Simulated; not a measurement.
# Simulated STM of Pt(110)-(1x3)-Ag surface alloy, part 2 of 2

What would an STM show on Pt(110)-(1x3)-Ag surface alloy at several biases?

Plane-wave DFT, PBE, built-in PAW (the session's first sound run).

So far, work function, upper face (eV): step 2 (relaxation) 4.93.

### 3. Images and spectra (continued)

Band density in the ca plane at fractional y = 0.000, with atoms of Pt and Ag within 0.2 Å of it.

Ten steps, logarithmic in the rise over the least value, from '0' (0.00 × 1e-2 Å⁻³) to '9' (7.32 × 1e-2 Å⁻³), each cell a mean:
```
12467888841688887427887875321000000000000000
12345675310346653103566554210000000000000000
01123332111111210010122222100000000000000000
00011110122110000111101111000000000000000000
00011111111111000111110100000000000000000000
00123443100122221000001111000000000000000000
01235777520245554200012221100000000000000000
01246787630256775310024411100000000000000000
01246787630256675200023321100000000000000000
00134665410134443100011111000000000000000000
00112321111111111001001110000000000000000000
00011110112111000111100110000000000000000000
00112211112110000111011111100000000000000000
01234553101113431001244433210000000000000000
12356786531467765215677664310000000000000000
13478889952799998537988875321000000000000000
12468888842688888426787765321000000000000000
12345576410345654202455543210000000000000000
01122222111111221110122222100000000000000000
00111111122211111111111111100000000000000000
00111111122111111111111111100000000000000000
01233343211113432100133332110000000000000000
12356687631467766313576654210000000000000000
13478899852799998527888875321000000000000000
```
Columns run along c (16.0 Å, from fractional 0.27 to 0.97 of the cell), rows up along a (11.8 Å). Atoms in or near the plane, at fractional coordinates: Pt at (0.37, 0.00), Pt at (0.37, 0.33), Pt at (0.37, 0.67), Pt at (0.49, 0.00), Pt at (0.49, 0.33), Pt at (0.50, 0.67), Pt at (0.61, 0.99), Pt at (0.61, 0.34), Ag at (0.63, 0.67).

Band density in the ca plane at fractional y = 0.000, with atoms of Pt and Ag within 0.2 Å of it.

Ten steps, logarithmic in the rise over the least value, from '0' (0.00 Å⁻³) to '9' (0.50 Å⁻³), each cell a mean:
```
01357888741578876326888864210000000000000000
01235676420246763113577643200000000000000000
00122332111112321100133321100000000000000000
00011111111110000111111110000000000000000000
00111211111110000111100000000000000000000000
01234443200123431101001111000000000000000000
02357788640256765310023321100000000000000000
12479999961478888520135522100000000000000000
12468999851477777420135422100000000000000000
01245676420235653100011221100000000000000000
00123332111111221011100110000000000000000000
00011111111110000111100000000000000000000000
00011111111101110111111111000000000000000000
00123454200124541001345432100000000000000000
01346787630357864115787754210000000000000000
02368889851688897337988874210000000000000000
02357888741578887326887764210000000000000000
01245676410246753102466542100000000000000000
00122332111112321111122211000000000000000000
00001110111110001111111100000000000000000000
00011111111111111111111110000000000000000000
00123443100124531100233321100000000000000000
01346787630357865214677653210000000000000000
02368899851688898437988874210000000000000000
```
Columns run along c (16.0 Å, from fractional 0.27 to 0.97 of the cell), rows up along a (11.8 Å). Atoms in or near the plane, at fractional coordinates: Pt at (0.37, 0.00), Pt at (0.37, 0.33), Pt at (0.37, 0.67), Pt at (0.49, 0.00), Pt at (0.49, 0.33), Pt at (0.50, 0.67), Pt at (0.61, 0.99), Pt at (0.61, 0.34), Ag at (0.63, 0.67).

Band density in the ca plane at fractional y = 0.000, with atoms of Pt and Ag within 0.2 Å of it.

Ten steps, logarithmic in the rise over the least value, from '0' (0.0 Å⁻³) to '9' (1.2 Å⁻³), each cell a mean:
```
01357999841478875237999864210000000000000000
01246777520246753114677753100000000000000000
00123332111112321111234331100000000000000000
00011111122211011222111110000000000000000000
00012221112211111222111110000000000000000000
01134554211123432111111111000000000000000000
01357888741256865310134432100000000000000000
02468999962478888521257643100000000000000000
02368999851377877520256543100000000000000000
01246777520135763210022222100000000000000000
00123332111112321111111111000000000000000000
00011111122211011222111110000000000000000000
00011211122211111221112211000000000000000000
00134554311124432102455542100000000000000000
01247888731357864126888753200000000000000000
01358999852578886337999864210000000000000000
01357999841468876226998864200000000000000000
01246777520246753113566642100000000000000000
00123332111112321111122221000000000000000000
00011111122211011222111110000000000000000000
00012211112211111222111110000000000000000000
00134554210124432111234432100000000000000000
01247888731357864215787753100000000000000000
01358999852478886337999864210000000000000000
```
Columns run along c (16.0 Å, from fractional 0.27 to 0.97 of the cell), rows up along a (11.8 Å). Atoms in or near the plane, at fractional coordinates: Pt at (0.37, 0.00), Pt at (0.37, 0.33), Pt at (0.37, 0.67), Pt at (0.49, 0.00), Pt at (0.49, 0.33), Pt at (0.50, 0.67), Pt at (0.61, 0.99), Pt at (0.61, 0.34), Ag at (0.63, 0.67).

By hand: a state at energy E under a flat barrier decays with κ = 0.512 √(barrier in eV) Å⁻¹. For the window at +0.05 V the mean barrier is 4.93 − (+0.03) = 4.91 eV, so κ = 1.13 Å⁻¹ for states at the zone centre; the fit gives 1.15 Å⁻¹. The two agree.

Over the biases and setpoints the corrugation runs from 0.28 to 1.0 Å.

### 4. A changed input

A run with a changed input: it repeats the earlier run that gave the images with kpoints.mp_grid.grid from [6, 22, 1] to [2, 6, 1]; its output block differs too.

Input file input.yaml:

```yaml
crystal:
  lattice:
    - [11.76, 0.0, 0.0]
    - [0.0, 2.7718585823, 0.0]
    - [0.0, 0.0, 22.9877171645]
  atoms:
    - { symbol: Pt, position: [1.7e-09, 0.0, 0.3697626841] }
    - { symbol: Pt, position: [0.3333333317, 0.0, 0.3697626841] }
    - { symbol: Pt, position: [0.6666666667, 0.0, 0.3697626841] }
    - { symbol: Pt, position: [0.1666666667, 0.5, 0.4300526764] }
    - { symbol: Pt, position: [0.5000000017, 0.5, 0.4300526764] }
    - { symbol: Pt, position: [0.8333333317, 0.5, 0.4300526764] }
    - { symbol: Pt, position: [0.0003340064, 0.0, 0.4913588063] }
    - { symbol: Pt, position: [0.3329993269, 0.0, 0.4913588063] }
    - { symbol: Pt, position: [0.6666666667, 0.0, 0.4950526458] }
    - { symbol: Pt, position: [0.1666666667, 0.5, 0.5596089645] }
    - { symbol: Pt, position: [0.5069049267, 0.5, 0.5581907154] }
    - { symbol: Pt, position: [0.8264284067, 0.5, 0.5581907154] }
    - { symbol: Pt, position: [-0.0057901894, 0.0, 0.6098689704] }
    - { symbol: Pt, position: [0.3391235227, 0.0, 0.6098689704] }
    - { symbol: Ag, position: [0.6666666667, 0.0, 0.6272975446] }
kpoints:
  mp_grid: { grid: [2, 6, 1] }
hamiltonian:
  xc: pbe
scf:
  occupations: { method: fermi_dirac, width: 0.05 }
  convergence: { dr2_threshold: 1.0e-09 }
  n_extra_bands: 30
efield:
  axis: 3
  dipole_correction: true
  ramp_position: 0.97
  ramp_width: 0.06
output:
  band_densities: [{ e_range: [-0.4, 0] }, { e_range: [0, 0.4] }]
  write_potential: true
  write_density: true
  volumetric_format: npy
```

Launch:

```sh
dft run input.yaml --threads 4 --pin off --max-ram 6144MiB --backend cpu --events-out ev --progress --plain --runs-dir out
```

Wall time 35 s (4 threads of Arm Neoverse V2, shared host); peak memory 2.8 GiB; 2.2 min of CPU time.

| quantity | this run | earlier run | difference |
| --- | --- | --- | --- |
| work function, upper face (eV) | 4.920 | 4.933 | -0.014 |
| work function, lower face (eV) | 5.341 | 5.351 | -0.010 |
| dipole along the normal (e·Å) | 0.07582 | 0.07519 | 6.3e-4 |
| decay constant at -0.4 V (Å⁻¹) | 1.171 | 1.169 | 0.0012 |
| corrugation at -0.4 V, setpoint from 3 Å (Å) | 0.6311 | 0.5097 | 0.12 |
| decay constant at +0.4 V (Å⁻¹) | 1.172 | 1.159 | 0.013 |
| corrugation at +0.4 V, setpoint from 3 Å (Å) | 0.3374 | 0.5301 | -0.19 |

What moves beyond 0.01 in its unit (for the dipole 0.5 % and 5e-5 e·Å, for corrugations under 0.1 Å a tenth of their size): corrugation at +0.4 V, setpoint from 3 Å (-0.193 Å), corrugation at -0.4 V, setpoint from 3 Å (+0.121 Å), dipole along the normal (+0.000634 e·Å), work function, upper face (-0.0136 eV) and decay constant at +0.4 V (+0.0127 Å⁻¹), among others.

The change shows in the results, which are not taken further.

### 5. Varying the input

An input spoilt on purpose, to show how the run answers: it repeats the earlier run that gave the images with efield.axis from 3 to 2, and scf.max_iter set to 50; its output block differs too.

Edit input.yaml of step 4 so:

```diff
@@ -22,3 +22,3 @@
 kpoints:
-  mp_grid: { grid: [2, 6, 1] }
+  mp_grid: { grid: [6, 22, 1] }
 hamiltonian:
@@ -29,4 +29,5 @@
   n_extra_bands: 30
+  max_iter: 50
 efield:
-  axis: 3
+  axis: 2
   dipole_correction: true
```

The job ended after 0.57 s (4 threads; peak memory 2.2 GiB).

The program refused the input before any cycle.

The program's message: “Error: efield: ion 0 (Pt) at fractional coordinate 0.0000 along the field axis lies inside the sawtooth ramp with 2 of the planes that the density is read on at each end, [0.8700, 0.1300] — the ramp m …”

The fault put into the input: the field along an axis without vacuum.

### 6. Outcome

```json
{
 "work function": "4.93 eV",
 "filled states, sample bias -0.05 V, setpoint the mean density at 3 Å": "corrugation 0.59 Å, highest over Pt",
 "filled states, sample bias -0.05 V, setpoint the mean density at 4.5 Å": "corrugation 0.37 Å, highest over Pt",
 "filled states, sample bias -0.4 V, setpoint the mean density at 3 Å": "corrugation 0.51 Å, highest over Pt",
 "filled states, sample bias -0.4 V, setpoint the mean density at 4.5 Å": "corrugation 0.28 Å, highest over Ag",
 "filled states, sample bias -1.2 V, setpoint the mean density at 3 Å": "corrugation 0.53 Å, highest over Ag",
 "filled states, sample bias -1.2 V, setpoint the mean density at 4.5 Å": "corrugation 0.32 Å, highest over Ag",
 "empty states, sample bias +0.05 V, setpoint the mean density at 3 Å": "corrugation 1.0 Å, highest over Ag",
 "empty states, sample bias +0.05 V, setpoint the mean density at 4.5 Å": "corrugation 0.73 Å, highest over Ag",
 "empty states, sample bias +0.4 V, setpoint the mean density at 3 Å": "corrugation 0.53 Å, highest over Ag",
 "empty states, sample bias +0.4 V, setpoint the mean density at 4.5 Å": "corrugation 0.32 Å, highest over Ag",
 "empty states, sample bias +1.2 V, setpoint the mean density at 3 Å": "corrugation 0.73 Å, highest over Ag",
 "empty states, sample bias +1.2 V, setpoint the mean density at 4.5 Å": "corrugation 0.53 Å, highest over Ag"
}
```

**Reading.** The bright spots lie over Pt or, by bias and height, over Ag in the filled states and over Ag in the empty states, with corrugations from 0.28 to 1.0 Å. Between 3 and 5 Å the density falls as exp(−2κz) with κ from 1.14 to 1.22 Å⁻¹, so the current drops by a factor of 9.9 to 11 per ångström. Windows of 0.1 eV or less hold few states of the mesh, so their images are sensitive to sampling. The Tersoff-Hamann model takes an s-wave tip and leaves out forces between tip and sample. The in-plane cell was held at the value typed in, not relaxed. Spin-orbit coupling is left out, which matters for the bands of elements this heavy.

[Logs are printed without paths, hosts, clocks, repeated set-up lines and the standing remarks that a program may print on its own settings, such as how far it seeks lower states.]

[Hosts, paths, dates, database ids (printed as entryN), source tags and the programs' standing remarks are cut or masked in the printed files.]
